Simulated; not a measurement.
Records of electronic-structure calculations.

### LuBH6 (built on the sites of a database entry of LaAlH6): the cell at rest

Symmetry: R-3m, No. 166, trigonal system. The conventional cell has a = 5.817 Å, b = 5.817 Å, c = 5.231 Å, α = 90.00°, β = 90.00°, γ = 120.00°. Lu has 12 H at 2.13 to 2.21 Å and 2 B at 2.62 Å nearest. Nearest to B lie 6 H at 1.41 Å and 2 Lu at 2.62 Å. Nearest to H lie 1 B at 1.41 Å and 7 H at 1.99 to 2.21 Å and 2 Lu at 2.13 to 2.21 Å. Farther neighbours are not listed.

```xyz
8
Lattice="2.9087 1.6793 1.7438 -2.9087 1.6793 1.7438 0.0000 -3.3587 1.7438" Properties=species:S:1:pos:R:3 pbc="T T T"
Lu    0.0000    0.0000    2.6157
B     0.0000    0.0000    0.0000
H     1.9154    1.1059    2.5627
H    -1.9154    1.1059    2.5627
H     0.0000   -2.2118    2.5627
H    -1.9154   -1.1059    2.6687
H     1.9154   -1.1059    2.6687
H     0.0000    2.2118    2.6687
```

```yaml
method: DFT PBEsol, scalar-relativistic, plane waves, PAW
program: unnamed code
settings_of_one_run: cutoff 420 eV, 10×10×10 k-mesh, Methfessel-Paxton occupations, smearing width 0.15 eV
cost: 4 runs, 20 s in all on 8 threads of Arm Neoverse V1, shared host (the runs of this entry)
notes: The structure was built from a prototype and need not be the compound’s stable phase. Spin-orbit coupling is left out, which can matter for the heavy elements here. The starting cell was built on a prototype and not taken from a measurement, so the phase need not exist.
space_group_after_relaxation_within_0p01_a: R-3m
lattice_constant_a: 5.817 Å
lattice_constant_b: 5.817 Å
lattice_constant_c: 5.231 Å
volume_per_atom: 6.39 Å³
```

The largest force component left is 0.19 meV/Å and the pressure is -0.001 GPa, within the tolerances set. The cell now holds 6.39 Å³/atom. The relaxation keeps the symmetry of its start, so it says nothing on stability against lower symmetry.

[Logs are printed without paths, hosts, clocks, repeated set-up lines and the standing remarks that a program may print on its own settings, such as how far it seeks lower states.]

[Hosts, paths, dates, database ids (printed as entryN), source tags and the programs' standing remarks are cut or masked in the printed files.]
